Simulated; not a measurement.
# A breaking trace: H2, between Cu (111) faces with pyramids

When does the contact break, and what does it conduct before?

Main program and level: unnamed code; DFT PBE, plane waves, PAW; relaxation of a junction, electrodes held but for their tips, in the first sound run; inputs show where later runs differ.

**1. Set-up**

The cell holds 64 atoms: 62 Cu and 2 H. Its edges and angles: a = 7.700 Å, b = 7.700 Å, c = 22.679 Å, α = 90.0°, β = 90.0°, γ = 60.0°. Electrodes: Cu (111) 3x3 face with a four-atom pyramid; the apex atoms were set 4.110 Å apart. Regions: lower lead, 31 atoms (31 Cu); bridge, 2 atoms (2 H); upper lead, 31 atoms (31 Cu). The structure is stacked along c, and the current runs across the ab planes.

**2. Relaxing the junction, displacement 0 Å**

The bridge and the electrodes' tips relax, while 54 atoms stay at the lead's spacing, so that the ends still repeat as a lead.

Input file input.yaml:

```yaml
crystal:
  lattice:
    - [7.7003928471, 0.0, 0.0]
    - [3.8501964236, 6.6687358247, 0.0]
    - [0.0, 0.0, 22.6786238876]
  atoms:
    - { symbol: Cu, position: [0.722222222, 0.722222222, 0.0] }
    - { symbol: Cu, position: [0.722222222, 0.055555556, 0.0] }
    - { symbol: Cu, position: [0.722222222, 0.388888889, 0.0] }
    - { symbol: Cu, position: [0.055555556, 0.722222222, 0.0] }
    - { symbol: Cu, position: [0.055555556, 0.055555556, 0.0] }
    - { symbol: Cu, position: [0.055555556, 0.388888889, 0.0] }
    - { symbol: Cu, position: [0.388888889, 0.722222222, 0.0] }
    - { symbol: Cu, position: [0.388888889, 0.055555556, 0.0] }
    - { symbol: Cu, position: [0.388888889, 0.388888889, 0.0] }
    - { symbol: Cu, position: [0.833333333, 0.833333333, 0.092412198] }
    - { symbol: Cu, position: [0.833333333, 0.166666667, 0.092412198] }
    - { symbol: Cu, position: [0.833333333, 0.5, 0.092412198] }
    - { symbol: Cu, position: [0.166666667, 0.833333333, 0.092412198] }
    - { symbol: Cu, position: [0.166666667, 0.166666667, 0.092412198] }
    - { symbol: Cu, position: [0.166666667, 0.5, 0.092412198] }
    - { symbol: Cu, position: [0.5, 0.833333333, 0.092412198] }
    - { symbol: Cu, position: [0.5, 0.166666667, 0.092412198] }
    - { symbol: Cu, position: [0.5, 0.5, 0.092412198] }
    - { symbol: Cu, position: [0.944444444, 0.944444444, 0.184824396] }
    - { symbol: Cu, position: [0.944444444, 0.277777778, 0.184824396] }
    - { symbol: Cu, position: [0.944444444, 0.611111111, 0.184824396] }
    - { symbol: Cu, position: [0.277777778, 0.944444444, 0.184824396] }
    - { symbol: Cu, position: [0.277777778, 0.277777778, 0.184824396] }
    - { symbol: Cu, position: [0.277777778, 0.611111111, 0.184824396] }
    - { symbol: Cu, position: [0.611111111, 0.944444444, 0.184824396] }
    - { symbol: Cu, position: [0.611111111, 0.277777778, 0.184824396] }
    - { symbol: Cu, position: [0.611111111, 0.611111111, 0.184824396] }
    - { symbol: Cu, position: [0.388888889, 0.388888889, 0.277236593] }
    - { symbol: Cu, position: [0.722222222, 0.388888889, 0.277236593] }
    - { symbol: Cu, position: [0.388888889, 0.722222222, 0.277236593] }
    - { symbol: Cu, position: [0.5, 0.5, 0.363179937] }
    - { symbol: H, position: [0.5, 0.5, 0.435053787] }
    - { symbol: H, position: [0.5, 0.5, 0.472534015] }
    - { symbol: Cu, position: [0.5, 0.5, 0.544407865] }
    - { symbol: Cu, position: [0.611111111, 0.611111111, 0.630351209] }
    - { symbol: Cu, position: [0.277777778, 0.611111111, 0.630351209] }
    - { symbol: Cu, position: [0.611111111, 0.277777778, 0.630351209] }
    - { symbol: Cu, position: [0.388888889, 0.388888889, 0.722763407] }
    - { symbol: Cu, position: [0.388888889, 0.722222222, 0.722763407] }
    - { symbol: Cu, position: [0.388888889, 0.055555556, 0.722763407] }
    - { symbol: Cu, position: [0.722222222, 0.388888889, 0.722763407] }
    - { symbol: Cu, position: [0.722222222, 0.722222222, 0.722763407] }
    - { symbol: Cu, position: [0.722222222, 0.055555556, 0.722763407] }
    - { symbol: Cu, position: [0.055555556, 0.388888889, 0.722763407] }
    - { symbol: Cu, position: [0.055555556, 0.722222222, 0.722763407] }
    - { symbol: Cu, position: [0.055555556, 0.055555556, 0.722763407] }
    - { symbol: Cu, position: [0.5, 0.5, 0.815175604] }
    - { symbol: Cu, position: [0.5, 0.833333333, 0.815175604] }
    - { symbol: Cu, position: [0.5, 0.166666667, 0.815175604] }
    - { symbol: Cu, position: [0.833333333, 0.5, 0.815175604] }
    - { symbol: Cu, position: [0.833333333, 0.833333333, 0.815175604] }
    - { symbol: Cu, position: [0.833333333, 0.166666667, 0.815175604] }
    - { symbol: Cu, position: [0.166666667, 0.5, 0.815175604] }
    - { symbol: Cu, position: [0.166666667, 0.833333333, 0.815175604] }
    - { symbol: Cu, position: [0.166666667, 0.166666667, 0.815175604] }
    - { symbol: Cu, position: [0.611111111, 0.611111111, 0.907587802] }
    - { symbol: Cu, position: [0.611111111, 0.944444444, 0.907587802] }
    - { symbol: Cu, position: [0.611111111, 0.277777778, 0.907587802] }
    - { symbol: Cu, position: [0.944444444, 0.611111111, 0.907587802] }
    - { symbol: Cu, position: [0.944444444, 0.944444444, 0.907587802] }
    - { symbol: Cu, position: [0.944444444, 0.277777778, 0.907587802] }
    - { symbol: Cu, position: [0.277777778, 0.611111111, 0.907587802] }
    - { symbol: Cu, position: [0.277777778, 0.944444444, 0.907587802] }
    - { symbol: Cu, position: [0.277777778, 0.277777778, 0.907587802] }
kpoints:
  mp_grid: { grid: [2, 2, 1] }
scf:
  occupations: { method: fermi_dirac, width: 0.1 }
hamiltonian:
  xc: pbe
relax:
  constraints:
    - { sites: [0, 1, 2, 3, 4, 5, 6, 7, 8, 9, 10, 11, 12, 13, 14, 15, 16, 17, 18, 19, 20, 21, 22, 23, 24, 25, 26, 37, 38, 39, 40, 41, 42, 43, 44, 45, 46, 47, 48, 49, 50, 51, 52, 53, 54, 55, 56, 57, 58, 59, 60, 61, 62, 63] }
  f_tol: 0.05
  max_steps: 45
```

The run is started by

```
$ dft run input.yaml --threads 16 --pin off --max-ram 61440MiB --backend cuda --events-out ev --progress --plain --runs-dir out --max-vram 78GiB
```

Numbers of over 12 decimals in the logs are rounded to 6 here.

The program printed:

```text
Engine: dft, aarch64-unknown-linux-gnu
Pseudopotentials: kind: paw
Pseudopotential: Cu, paw, valence charge 19, recommended cutoff 420 eV (normal), Cu.paw
Pseudopotential: H, paw, valence charge 1, recommended cutoff 420 eV (normal), H.paw
Functional definition: PBE
  parameter kappa = 0.804
  parameter beta = 0.066725
  exchange = pbe_x(kappa = kappa, mu = beta*pi^2/3)
  correlation = pbe_c(beta = beta)
[...]
Crystal: 64 atoms, lattice volume = 1164.590 Å³
Basis set: ecut = 420 eV, 22641 PW (Γ), exchange–correlation on 108×108×320 points (8 copies of the dense FFT grid, shifted against one another)
Bands: 708, of which v1, the nominal top of the filled ones, is band 590 counted from 1 (589 counted from 0)
Symmetry: 12 space group operations
Space group: P-3m1 (ITA 164), of the structure as read, at distance tolerance 1.1e-4 Å
k-points: 2 of 4
Non-local potential: Cu, projectors of the file, l = 0: 3, l = 1: 2, l = 2: 3, l = 3: 1
Non-local potential: H, projectors of the file, l = 0: 2, l = 1: 1
PAW form: soft (Blöchl's): semilocal exchange-correlation on the pseudo side does not see the compensation charge
PAW one-centre angular grid: Cu, 590 points (default); XC on 64 Gauss nodes
PAW one-centre angular grid: H, 110 points (default); XC on 64 Gauss nodes
Initial density: superposition of atomic densities (neutral atoms: chi_scale 0, normalization atom), corrected by the library's trained network
Initial wavefunctions: pseudopotential atomic-orbital guess
[...]
Functional: x = pbe(κ = 0.804, μ = 0.219515), c = pbe(β = 0.066725)
SCF iter   1: F=—  HF=-410777.456988 eV  |F-HF|=—  |Δ(HF+E_count)|=         —  Δρ=3.35e-3  dr2=1.93e-1  ethr=1.77e-3  ⟨swp⟩=5.5  Hψ=5165  notcnv=0  defer=100
preconditioner: auto → LDOS  [metal: Δε(μ)=0.074 eV  Ē_g=8.661 eV  σ=0.100 eV  W_gap=0.18  n_scr=420 (ndim 8)  ℏωp=28.5 eV  f_vac=0.323  D(μ)=28.58/eV (n_scr^D=188)  β→1.0]
SCF iter   2: F=—  HF=-410777.467913 eV  |F-HF|=—  |Δ(HF+E_count)|=   1.09e-2  Δρ=4.90e-3  dr2=1.80e-1  ethr=1.63e-5  ⟨swp⟩=3.0  Hψ=2762  notcnv=0  defer=172
[...]
SCF iter   7: F=-410777.441242 eV  HF=-410777.441272 eV  |F-HF|=3.04e-5  |Δ(HF+E_count)|=   8.85e-6  Δρ=5.81e-5  dr2=2.92e-5  ethr=5.30e-9  ⟨swp⟩=4.5  Hψ=6449  notcnv=0
SCF 1 converged in 7 iterations: F = -410777.441242 eV  dr2 = 2.92e-5
  greatest PAW one-centre occupation: 1.000 electrons in one spin orbital (limit 2), on the Cu atom at site 36 (counted from 0), in its partial waves of l = 0
relax step   1: F+E_penalty+E_count = -410777.44124151 eV  Δ(F+E_penalty+E_count) = +0.000e0 eV  max|allowed force component| = 6.061e-1 eV/Å  Δτ_max = 0.0000 Å  (7 SCF iters, dr2 threshold 6.25e-5 eV, accepted)
[...]
iter 1 solved again at ethr=1.09e-5 eV; its pass at ethr=3.10e-3 eV (dr2=1.29e-1 eV) is discarded
SCF iter   1: F=—  HF=-410777.707395 eV  |F-HF|=—  |Δ(HF+E_count)|=         —  Δρ=4.19e-3  dr2=1.28e-1  ethr=1.09e-5  ⟨swp⟩=2.0  Hψ=4807  notcnv=0  defer=174
preconditioner: auto → LDOS  [metal: Δε(μ)=0.088 eV  Ē_g=8.700 eV  σ=0.100 eV  W_gap=0.21  n_scr=420 (ndim 8)  ℏωp=28.5 eV  f_vac=0.324  D(μ)=28.67/eV (n_scr^D=188)  β→1.0]
SCF iter   2: F=—  HF=-410777.752722 eV  |F-HF|=—  |Δ(HF+E_count)|=   4.53e-2  Δρ=7.03e-3  dr2=3.38e-1  ethr=1.08e-5  ⟨swp⟩=2.0  Hψ=2369  notcnv=0  defer=174  recentre
[...]
SCF iter   7: F=-410777.684496 eV  HF=-410777.684506 eV  |F-HF|=9.70e-6  |Δ(HF+E_count)|=   6.51e-6  Δρ=4.02e-5  dr2=1.45e-5  ethr=1.95e-9  ⟨swp⟩=3.5  Hψ=5852  notcnv=0
SCF 2 converged in 7 iterations: F = -410777.684496 eV  dr2 = 1.45e-5
relax step   2: F+E_penalty+E_count = -410777.68449585 eV  Δ(F+E_penalty+E_count) = -2.433e-1 eV  max|allowed force component| = 2.891e-1 eV/Å  Δτ_max = 0.0654 Å  (7 SCF iters, dr2 threshold 2.30e-5 eV, accepted)
[...]
SCF iter   1: F=—  HF=-410777.785157 eV  |F-HF|=—  |Δ(HF+E_count)|=         —  Δρ=4.24e-3  dr2=1.33e-1  ethr=1.05e-4  ⟨swp⟩=5.0  Hψ=3485  notcnv=0  defer=174
[...]
SCF iter   9: F=-410777.762676 eV  HF=-410777.762678 eV  |F-HF|=1.03e-6  |Δ(HF+E_count)|=   1.09e-6  Δρ=1.17e-5  dr2=1.07e-6  ethr=4.43e-10  ⟨swp⟩=3.5  Hψ=3511  notcnv=0
SCF 3 converged in 9 iterations: F = -410777.762676 eV  dr2 = 1.07e-6
[...]
relax step   3: F+E_penalty+E_count = -410777.76267647 eV  Δ(F+E_penalty+E_count) = -7.818e-2 eV  max|allowed force component| = 2.035e-1 eV/Å  Δτ_max = 0.0669 Å  (9 SCF iters, dr2 threshold 5.22e-6 eV, accepted)
[...]
relax step   4: F+E_penalty+E_count = -410777.76634357 eV  Δ(F+E_penalty+E_count) = -3.667e-3 eV  max|allowed force component| = 4.096e-2 eV/Å  Δτ_max = 0.0094 Å  (6 SCF iters, dr2 threshold 9.42e-6 eV, accepted)
[...]
SCF 5 converged in 3 iterations: F = -410777.766345 eV  dr2 = 8.88e-8
relax step   5: F+E_penalty+E_count = -410777.76634465 eV  Δ(F+E_penalty+E_count) = -1.078e-6 eV  max|allowed force component| = 4.093e-2 eV/Å  Δτ_max = 0.0000 Å  (3 SCF iters, accepted)
SCF converged after 3 iterations
[...]
- { symbol: Cu, position: [0.055556, 0.388889, 1.4062499515549165e-10] }
    - { symbol: Cu, position: [0.388889, 0.722222, 1.4062499515549165e-10] }
    - { symbol: Cu, position: [0.388889, 0.055556, 1.4062499515549165e-10] }
    - { symbol: Cu, position: [0.388889, 0.388889, 1.4062499515549165e-10] }
    - { symbol: Cu, position: [0.833333, 0.833333, 0.092412] }
    - { symbol: Cu, position: [0.833333333, 0.166667, 0.092412] }
    - { symbol: Cu, position: [0.833333, 0.500000, 0.092412] }
    - { symbol: Cu, position: [0.166667, 0.833333, 0.092412] }
    - { symbol: Cu, position: [0.166667, 0.166667, 0.092412] }
    - { symbol: Cu, position: [0.166667, 0.500000, 0.092412] }
    - { symbol: Cu, position: [0.5, 0.833333, 0.092412] }
    - { symbol: Cu, position: [0.5, 0.166667, 0.092412] }
    - { symbol: Cu, position: [0.5, 0.500000, 0.092412] }
    - { symbol: Cu, position: [0.944444, 0.944444, 0.184824] }
    - { symbol: Cu, position: [0.944444444, 0.277778, 0.184824] }
    - { symbol: Cu, position: [0.944444, 0.611111, 0.184824] }
    - { symbol: Cu, position: [0.277778, 0.944444, 0.184824] }
    - { symbol: Cu, position: [0.277778, 0.277778, 0.184824] }
    - { symbol: Cu, position: [0.277777778, 0.611111, 0.184824] }
    - { symbol: Cu, position: [0.611111, 0.944444, 0.184824] }
    - { symbol: Cu, position: [0.611111111, 0.277778, 0.184824] }
    - { symbol: Cu, position: [0.611111, 0.611111, 0.184824] }
    - { symbol: Cu, position: [0.391921, 0.391921, 0.271876] }
    - { symbol: Cu, position: [0.716158, 0.391921, 0.271876] }
    - { symbol: Cu, position: [0.391921, 0.716158, 0.271876] }
    - { symbol: Cu, position: [0.5, 0.500000, 0.358292] }
    - { symbol: H, position: [0.5, 0.500000, 0.434423] }
    - { symbol: H, position: [0.5, 0.500000, 0.473164] }
    - { symbol: Cu, position: [0.5, 0.500000, 0.549296] }
    - { symbol: Cu, position: [0.608079, 0.608079, 0.635712] }
    - { symbol: Cu, position: [0.283842, 0.608079, 0.635712] }
    - { symbol: Cu, position: [0.608079, 0.283842, 0.635712] }
    - { symbol: Cu, position: [0.388889, 0.388889, 0.722763] }
    - { symbol: Cu, position: [0.388889, 0.722222, 0.722763] }
    - { symbol: Cu, position: [0.388889, 0.055556, 0.722763] }
    - { symbol: Cu, position: [0.722222, 0.388889, 0.722763] }
    - { symbol: Cu, position: [0.722222, 0.722222, 0.722763] }
    - { symbol: Cu, position: [0.722222, 0.055556, 0.722763] }
    - { symbol: Cu, position: [0.055556, 0.388889, 0.722763] }
    - { symbol: Cu, position: [0.055556, 0.722222, 0.722763] }
    - { symbol: Cu, position: [0.055556, 0.055556, 0.722763] }
    - { symbol: Cu, position: [0.5, 0.500000, 0.815176] }
[...]
- { symbol: Cu, position: [0.166667, 0.500000, 0.815176] }
    - { symbol: Cu, position: [0.166667, 0.833333, 0.815176] }
    - { symbol: Cu, position: [0.166667, 0.166667, 0.815176] }
    - { symbol: Cu, position: [0.611111, 0.611111, 0.907588] }
    - { symbol: Cu, position: [0.611111, 0.944444, 0.907588] }
    - { symbol: Cu, position: [0.611111111, 0.277778, 0.907588] }
    - { symbol: Cu, position: [0.944444, 0.611111, 0.907588] }
    - { symbol: Cu, position: [0.944444, 0.944444, 0.907588] }
    - { symbol: Cu, position: [0.944444444, 0.277778, 0.907588] }
    - { symbol: Cu, position: [0.277777778, 0.611111, 0.907588] }
    - { symbol: Cu, position: [0.277778, 0.944444, 0.907588] }
    - { symbol: Cu, position: [0.277778, 0.277778, 0.907588] }
```

Run time: 4.3 s. Hardware: 1 × NVIDIA GB200 with 16 threads of Arm Neoverse V2, shared host; peak memory 1.6 GiB; 11 s of CPU time.

Relaxation path:

| step | energy less that of the first step (eV) | largest force component (eV/Å) |
| --- | --- | --- |
| 1 | 0.0000 | 0.6061 |
| 2 | -0.2433 | 0.2891 |
| 3 | -0.3214 | 0.2035 |
| 4 | -0.3251 | 0.0410 |
| 5 | -0.3251 | 0.0409 |

The run keeps the 12 symmetry operations that it works with, so distortions that break them were not tested.

The atoms that moved most (Å):

| atom | dx | dy | dz | length |
| --- | --- | --- | --- | --- |
| Cu35 | -0.035 | -0.020 | 0.122 | 0.128 |
| Cu36 | 0.035 | -0.020 | 0.122 | 0.128 |
| Cu37 | 0.000 | 0.040 | 0.122 | 0.128 |
| Cu30 | 0.000 | -0.040 | -0.122 | 0.128 |
| Cu29 | -0.035 | 0.020 | -0.122 | 0.128 |
| Cu28 | 0.035 | 0.020 | -0.122 | 0.128 |
| Cu34 | 0.000 | 0.000 | 0.111 | 0.111 |
| Cu31 | 0.000 | 0.000 | -0.111 | 0.111 |

This step gave:

| Property | Result |
| --- | --- |
| energy at zero smearing | -410777.2965 eV |

The largest force component on a free atom ends at 0.041 eV/Å, under the limit of 0.05. The apex atoms end 4.33 Å apart, and their nearest bridge atoms lie at 1.73 Å (Cu–H) and 1.73 Å (Cu–H).

(Part 1 of 6 ends here.)

[Logs are printed without paths, hosts, clocks, repeated set-up lines and the standing remarks that a program may print on its own settings, such as how far it seeks lower states.]

[Hosts, paths, dates, database ids (printed as entryN), source tags and the programs' standing remarks are cut or masked in the printed files.]
